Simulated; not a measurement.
# Calculated records

```json
{"subject": "Simulated STM of Pd(100)-(3x1)-Ge, top site", "lattice_ang": [[8.2519, 0.0, 0.0], [0.0, 2.7506, 0.0], [0.0, 0.0, 25.4763]], "atoms": [["Pd", 0.1667, 0.5, 0.3336], ["Pd", 0.5, 0.5, 0.3336], ["Pd", 0.8333, 0.5, 0.3336], ["Pd", 0.0, 0.0, 0.41], ["Pd", 0.3333, 0.0, 0.41], ["Pd", 0.6667, 0.0, 0.41], ["Pd", 0.1713, 0.5, 0.4847], ["Pd", 0.5, 0.5, 0.4874], ["Pd", 0.8287, 0.5, 0.4847], ["Pd", 1.0, 0.0, 0.5568], ["Pd", 0.3307, 0.0, 0.5631], ["Pd", 0.6693, 1.0, 0.5631], ["Ge", 1.0, 0.0, 0.6465]], "method": "plane-wave DFT, PBEsol, built-in PAW; Tersoff-Hamann images (and 1 further level or step)", "program": "unnamed code", "settings_of_one_run": "cutoff 420 eV, 8×22×1 k-mesh, Fermi-Dirac occupations, smearing width 0.05 eV, surface Pd(100)-(3x1)-Ge, top site, biases (-0.2, -0.7, -1.5, 0.2, 0.7, 1.5) V, heights (2.5, 4) Å", "cost": "4 runs, 23 min in all on 4 threads of Arm Neoverse N1, shared host (the runs of this entry)", "notes": "The program’s warnings: xc potential rough in thin density. The in-plane cell was held at the value typed in, not relaxed. Spin-orbit coupling is left out, which matters for the bands of elements this heavy.", "results": {"work_function": "4.60 eV", "filled_states_sample_bias_minus_0p2_v_setpoint_the_mean_density_at_4_a": "corrugation 1.6 Å, highest over Ge", "filled_states_sample_bias_minus_0p7_v_setpoint_the_mean_density_at_4_a": "corrugation 1.4 Å, highest over Ge", "filled_states_sample_bias_minus_1p5_v_setpoint_the_mean_density_at_4_a": "corrugation 1.5 Å, highest over Ge", "empty_states_sample_bias_plus_0p2_v_setpoint_the_mean_density_at_4_a": "corrugation 1.3 Å, highest over Ge", "empty_states_sample_bias_plus_0p7_v_setpoint_the_mean_density_at_4_a": "corrugation 1.6 Å, highest over Ge", "empty_states_sample_bias_plus_1p5_v_setpoint_the_mean_density_at_4_a": "corrugation 1.6 Å, highest over Ge"}}
```

[Logs are printed without paths, hosts, clocks, repeated set-up lines and the standing remarks that a program may print on its own settings, such as how far it seeks lower states.]

[Hosts, paths, dates, database ids (printed as entryN), source tags and the programs' standing remarks are cut or masked in the printed files.]
